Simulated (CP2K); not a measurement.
# Near-edge X-ray absorption of 1,3-dioxolane by TDDFT, part 2 of 2

Wanted: line positions and strengths at the O K edge of 1,3-dioxolane.

CP2K 2026.2; core excitations of 1,3-dioxolane by linear-response TDDFT with core-valence separation.

So far. Step 4 (GW2X correction, O K edge): Against PBEh(45%) in aug-cc-pVDZ, the leading line moves by +4.90 eV, to 536.63 eV. Step 5 (Another functional, O K edge): Against PBEh(45%) in aug-cc-pVDZ, the leading line moves by +5.90 eV, to 537.63 eV; the strength of O3's goes from 0.0214 to 0.0486. The next line of O3 over the strength cut lies 0.57 eV higher, against 0.11.

## Step 6: Another basis, O K edge

Level of this step: core excitations by linear-response TDDFT with core-valence separation, all-electron GAPW, PBEh(45%) (CP2K).

Changed: basis from aug-cc-pVDZ to 6-311G**.

run.inp reads:

```
&GLOBAL
  PROJECT mol
  RUN_TYPE ENERGY
  PRINT_LEVEL LOW
  PREFERRED_DIAG_LIBRARY SCALAPACK
&END GLOBAL
&FORCE_EVAL
  &DFT
    BASIS_SET_FILE_NAME EMSL_BASIS_SETS
    POTENTIAL_FILE_NAME POTENTIAL
    AUTO_BASIS RI_XAS MEDIUM
    CHARGE 0
    &MGRID
      CUTOFF 300
      REL_CUTOFF 50
      NGRIDS 5
    &END MGRID
    &QS
      METHOD GAPW
    &END QS
    &POISSON
      PERIODIC NONE
      PSOLVER WAVELET
    &END POISSON
    &SCF
      SCF_GUESS ATOMIC
      EPS_SCF 1.0E-07
      MAX_SCF 60
    &END SCF
    &XC
      &XC_FUNCTIONAL
        &HYB_GGA_XC_PBEH
          _BETA 0.45
        &END HYB_GGA_XC_PBEH
      &END XC_FUNCTIONAL
      &HF
        FRACTION 0.45
        &MEMORY
          MAX_MEMORY 3600
        &END MEMORY
      &END HF
    &END XC
    &XAS_TDP
      &DONOR_STATES
        DEFINE_EXCITED BY_INDEX
        ATOM_LIST 3
        STATE_TYPES 1s
        N_SEARCH 5
        LOCALIZE
      &END DONOR_STATES
      TAMM_DANCOFF T
      N_EXCITED 30
      GRID O 150 200
      &KERNEL
        RI_REGION 3
        &XC_FUNCTIONAL
          &HYB_GGA_XC_PBEH
            _BETA 0.45
          &END HYB_GGA_XC_PBEH
        &END XC_FUNCTIONAL
        &EXACT_EXCHANGE
          FRACTION 0.45
        &END EXACT_EXCHANGE
      &END KERNEL
    &END XAS_TDP
    &LOCALIZE
    &END LOCALIZE
  &END DFT
  &SUBSYS
    &CELL
      ABC 12 12 12
      PERIODIC NONE
    &END CELL
    &TOPOLOGY
      &CENTER_COORDINATES
      &END CENTER_COORDINATES
    &END TOPOLOGY
    &COORD
      C    -0.404790    1.016963    0.096744
      C    -1.014256   -0.375265    0.140654
      O     0.131605   -1.197587    0.437828
      C     1.243575   -0.560080   -0.203637
      O     0.858884    0.779757   -0.557714
      H    -0.251937    1.417864    1.114062
      H    -0.964352    1.740119   -0.508616
      H    -1.454818   -0.651398   -0.833596
      H    -1.751239   -0.525990    0.938310
      H     2.083251   -0.563885    0.512056
      H     1.524078   -1.080497   -1.136090
    &END COORD
    &KIND C
      BASIS_SET 6-311G**
      POTENTIAL ALL
    &END KIND
    &KIND O
      BASIS_SET 6-311G**
      POTENTIAL ALL
    &END KIND
    &KIND H
      BASIS_SET 6-311G**
      POTENTIAL ALL
    &END KIND
  &END SUBSYS
&END FORCE_EVAL
```

Started as:

```bash
OMP_NUM_THREADS=2 cp2k.psmp -i run.inp -o run.out
```

Numbers of over 12 decimals in the logs are rounded to 6 here.

The log of the run:

```text
 [... SCF ...]
 Total energy:                                              -268.128113
 [...]
  # Start of calculations for donor state of type 1s for atom   3 of kind O
    The following localized MO(s) have been associated with the donor state(s)
    based on the overlap with the components of a minimal STO basis:
                                             Spin   MO index     overlap(sum)
                                                1          1          0.99910
    The next best overlap for spin 1 is 0.00000 for MO with index    1
    Mulliken population analysis retricted to the associated MO(s) yields:
                                                  Spin  MO index     charge
                                                     1         1      1.000
    Calculations done:
    First singlet XAS excitation energy (eV):                531.347420
  !===========================================================================!
  !     End of TDDFPT driven X-rays absorption spectroscopy calculations      !
  !===========================================================================!
 ENERGY| Total FORCE_EVAL ( QS ) energy [hartree]           -268.128113
```

Wall time 26 s (2 threads of Arm Neoverse V2, shared host); peak memory 1.2 GiB; 41 s of CPU time.

Against PBEh(45%) in aug-cc-pVDZ, the leading line moves by -0.38 eV, to 531.35 eV; the strength of O3's goes from 0.0214 to 0.0405. The next line of O3 over the strength cut lies 0.59 eV higher, against 0.11.

```csv
atom,energy (eV),states,"strength, one atom"
"O3 (bonded to 2 C), 2 alike",531.35,1,0.0405
,531.94,1,0.0352
,532.39,1,0.0025
,533.34,1,0.0017
```

## Step 7: Full TDDFT, O K edge

Changed: the Tamm–Dancoff approximation dropped. The orbitals of the earlier run with this functional and basis are copied in, so most of the SCF is skipped.

run.inp reads:

```
&GLOBAL
  PROJECT mol
  RUN_TYPE ENERGY
  PRINT_LEVEL LOW
  PREFERRED_DIAG_LIBRARY SCALAPACK
&END GLOBAL
&FORCE_EVAL
  &DFT
    BASIS_SET_FILE_NAME EMSL_BASIS_SETS
    POTENTIAL_FILE_NAME POTENTIAL
    AUTO_BASIS RI_XAS MEDIUM
    CHARGE 0
    &MGRID
      CUTOFF 300
      REL_CUTOFF 50
      NGRIDS 5
    &END MGRID
    &QS
      METHOD GAPW
    &END QS
    &POISSON
      PERIODIC NONE
      PSOLVER WAVELET
    &END POISSON
    &SCF
      SCF_GUESS RESTART
      EPS_SCF 1.0E-07
      MAX_SCF 60
    &END SCF
    &XC
      &XC_FUNCTIONAL
        &HYB_GGA_XC_PBEH
          _BETA 0.45
        &END HYB_GGA_XC_PBEH
      &END XC_FUNCTIONAL
      &HF
        FRACTION 0.45
        &MEMORY
          MAX_MEMORY 3600
        &END MEMORY
      &END HF
    &END XC
    &XAS_TDP
      &DONOR_STATES
        DEFINE_EXCITED BY_INDEX
        ATOM_LIST 3
        STATE_TYPES 1s
        N_SEARCH 5
        LOCALIZE
      &END DONOR_STATES
      TAMM_DANCOFF F
      N_EXCITED 30
      GRID O 150 200
      &KERNEL
        RI_REGION 3
        &XC_FUNCTIONAL
          &HYB_GGA_XC_PBEH
            _BETA 0.45
          &END HYB_GGA_XC_PBEH
        &END XC_FUNCTIONAL
        &EXACT_EXCHANGE
          FRACTION 0.45
        &END EXACT_EXCHANGE
      &END KERNEL
    &END XAS_TDP
    &LOCALIZE
    &END LOCALIZE
  &END DFT
  &SUBSYS
    &CELL
      ABC 12 12 12
      PERIODIC NONE
    &END CELL
    &TOPOLOGY
      &CENTER_COORDINATES
      &END CENTER_COORDINATES
    &END TOPOLOGY
    &COORD
      C    -0.404790    1.016963    0.096744
      C    -1.014256   -0.375265    0.140654
      O     0.131605   -1.197587    0.437828
      C     1.243575   -0.560080   -0.203637
      O     0.858884    0.779757   -0.557714
      H    -0.251937    1.417864    1.114062
      H    -0.964352    1.740119   -0.508616
      H    -1.454818   -0.651398   -0.833596
      H    -1.751239   -0.525990    0.938310
      H     2.083251   -0.563885    0.512056
      H     1.524078   -1.080497   -1.136090
    &END COORD
    &KIND C
      BASIS_SET aug-cc-pVDZ
      POTENTIAL ALL
    &END KIND
    &KIND O
      BASIS_SET aug-cc-pVDZ
      POTENTIAL ALL
    &END KIND
    &KIND H
      BASIS_SET aug-cc-pVDZ
      POTENTIAL ALL
    &END KIND
  &END SUBSYS
&END FORCE_EVAL
```

The log of the run:

```text
 [... SCF ...]
 Total energy:                                              -268.101923
 [...]
  # Start of calculations for donor state of type 1s for atom   3 of kind O
    The following localized MO(s) have been associated with the donor state(s)
    based on the overlap with the components of a minimal STO basis:
                                             Spin   MO index     overlap(sum)
                                                1          1          0.99658
    The next best overlap for spin 1 is 0.00000 for MO with index    1
    Mulliken population analysis retricted to the associated MO(s) yields:
                                                  Spin  MO index     charge
                                                     1         1      0.997
    Calculations done:
    First singlet XAS excitation energy (eV):                531.730619
  !===========================================================================!
  !     End of TDDFPT driven X-rays absorption spectroscopy calculations      !
  !===========================================================================!
 ENERGY| Total FORCE_EVAL ( QS ) energy [hartree]           -268.101923
```

Wall time 15 s (2 threads); peak memory 1.6 GiB.

Against PBEh(45%) in aug-cc-pVDZ, the leading lines stay where they were.

## Step 8: A changed run, O K edge

In this try the input is made faulty on purpose, to show what that does.

run.inp reads:

```
&GLOBAL
  PROJECT mol
  RUN_TYPE ENERGY
  PRINT_LEVEL LOW
  PREFERRED_DIAG_LIBRARY SCALAPACK
&END GLOBAL
&FORCE_EVAL
  &DFT
    BASIS_SET_FILE_NAME EMSL_BASIS_SETS
    POTENTIAL_FILE_NAME POTENTIAL
    AUTO_BASIS RI_XAS MEDIUM
    CHARGE 0
    &MGRID
      CUTOFF 300
      REL_CUTOFF 50
      NGRIDS 5
    &END MGRID
    &QS
      METHOD GAPW
    &END QS
    &POISSON
      PERIODIC NONE
      PSOLVER WAVELET
    &END POISSON
    &SCF
      SCF_GUESS RESTART
      EPS_SCF 1.0E-07
      MAX_SCF 60
    &END SCF
    &XC
      &XC_FUNCTIONAL
        &HYB_GGA_XC_PBEH
          _BETA 0.45
        &END HYB_GGA_XC_PBEH
      &END XC_FUNCTIONAL
      &HF
        FRACTION 0.45
        &MEMORY
          MAX_MEMORY 3600
        &END MEMORY
      &END HF
    &END XC
    &XAS_TDP
      &DONOR_STATES
        DEFINE_EXCITED BY_INDEX
        ATOM_LIST 3
        STATE_TYPES 1s
        N_SEARCH 5
        LOCALIZE
      &END DONOR_STATES
      TAMM_DANCOFF T
      N_EXCITED 2
      GRID O 150 200
      &KERNEL
        RI_REGION 3
        &XC_FUNCTIONAL
          &HYB_GGA_XC_PBEH
            _BETA 0.45
          &END HYB_GGA_XC_PBEH
        &END XC_FUNCTIONAL
        &EXACT_EXCHANGE
          FRACTION 0.45
        &END EXACT_EXCHANGE
      &END KERNEL
    &END XAS_TDP
    &LOCALIZE
    &END LOCALIZE
  &END DFT
  &SUBSYS
    &CELL
      ABC 12 12 12
      PERIODIC NONE
    &END CELL
    &TOPOLOGY
      &CENTER_COORDINATES
      &END CENTER_COORDINATES
    &END TOPOLOGY
    &COORD
      C    -0.404790    1.016963    0.096744
      C    -1.014256   -0.375265    0.140654
      O     0.131605   -1.197587    0.437828
      C     1.243575   -0.560080   -0.203637
      O     0.858884    0.779757   -0.557714
      H    -0.251937    1.417864    1.114062
      H    -0.964352    1.740119   -0.508616
      H    -1.454818   -0.651398   -0.833596
      H    -1.751239   -0.525990    0.938310
      H     2.083251   -0.563885    0.512056
      H     1.524078   -1.080497   -1.136090
    &END COORD
    &KIND C
      BASIS_SET aug-cc-pVDZ
      POTENTIAL ALL
    &END KIND
    &KIND O
      BASIS_SET aug-cc-pVDZ
      POTENTIAL ALL
    &END KIND
    &KIND H
      BASIS_SET aug-cc-pVDZ
      POTENTIAL ALL
    &END KIND
  &END SUBSYS
&END FORCE_EVAL
```

The log of the run:

```text
 [... SCF ...]
 Total energy:                                              -268.101923
 [...]
  # Start of calculations for donor state of type 1s for atom   3 of kind O
    The following localized MO(s) have been associated with the donor state(s)
    based on the overlap with the components of a minimal STO basis:
                                             Spin   MO index     overlap(sum)
                                                1          1          0.99658
    The next best overlap for spin 1 is 0.00000 for MO with index    1
    Mulliken population analysis retricted to the associated MO(s) yields:
                                                  Spin  MO index     charge
                                                     1         1      0.997
    Calculations done:
    First singlet XAS excitation energy (eV):                531.732005
  !===========================================================================!
  !     End of TDDFPT driven X-rays absorption spectroscopy calculations      !
  !===========================================================================!
 ENERGY| Total FORCE_EVAL ( QS ) energy [hartree]           -268.101923
```

Wall time 15 s (2 threads); peak memory 1.6 GiB.

The input has a fault: far too few excited states. Against PBEh(45%) in aug-cc-pVDZ, the leading lines stay where they were.

```csv
atom,energy (eV),states,"strength, one atom"
"O3 (bonded to 2 C), 2 alike",531.73,1,0.0214
,531.84,1,0.0075
```

## Step 9: The O K edge level by level

```csv
level,exact exchange (%),O3 (eV)
PBEh(45%),45,531.73
PBEh(60%),60,537.63
PBEh(45%) + GW2X,45,536.63
```

Leading lines.

## Step 10: Outcome

| Property | Result |
| --- | --- |
| O 1s ionisation energy, PBEh(45%) + GW2X | O3 538.38 eV |
| O K edge, leading lines, PBEh(45%) + GW2X | O3 536.63 eV |

**Reading.** At the O K edge the leading line of O3 moves from 531.7 eV (PBEh(45%)) to 537.6 eV (PBEh(60%)); with GW2X it lies at 536.6 eV (PBEh(45%)). Lines are vertical, at one geometry, with no vibrational structure. GW2X ionisation energies and lines can be off by 1 to 2 eV either way, and a good line position may hide errors that cancel. These values hold no scalar relativity, about 0.4 eV for O 1s. Rydberg lines, and the discretised continuum above threshold, depend on the basis and the box.

[Banner, clock and machine lines of the logs are left out without a mark of their own.]

[Logs are printed without paths, hosts, clocks, repeated set-up lines and the standing remarks that a program may print on its own settings, such as how far it seeks lower states.]

[Hosts, paths, dates, database ids (printed as entryN), source tags and the programs' standing remarks are cut or masked in the printed files.]
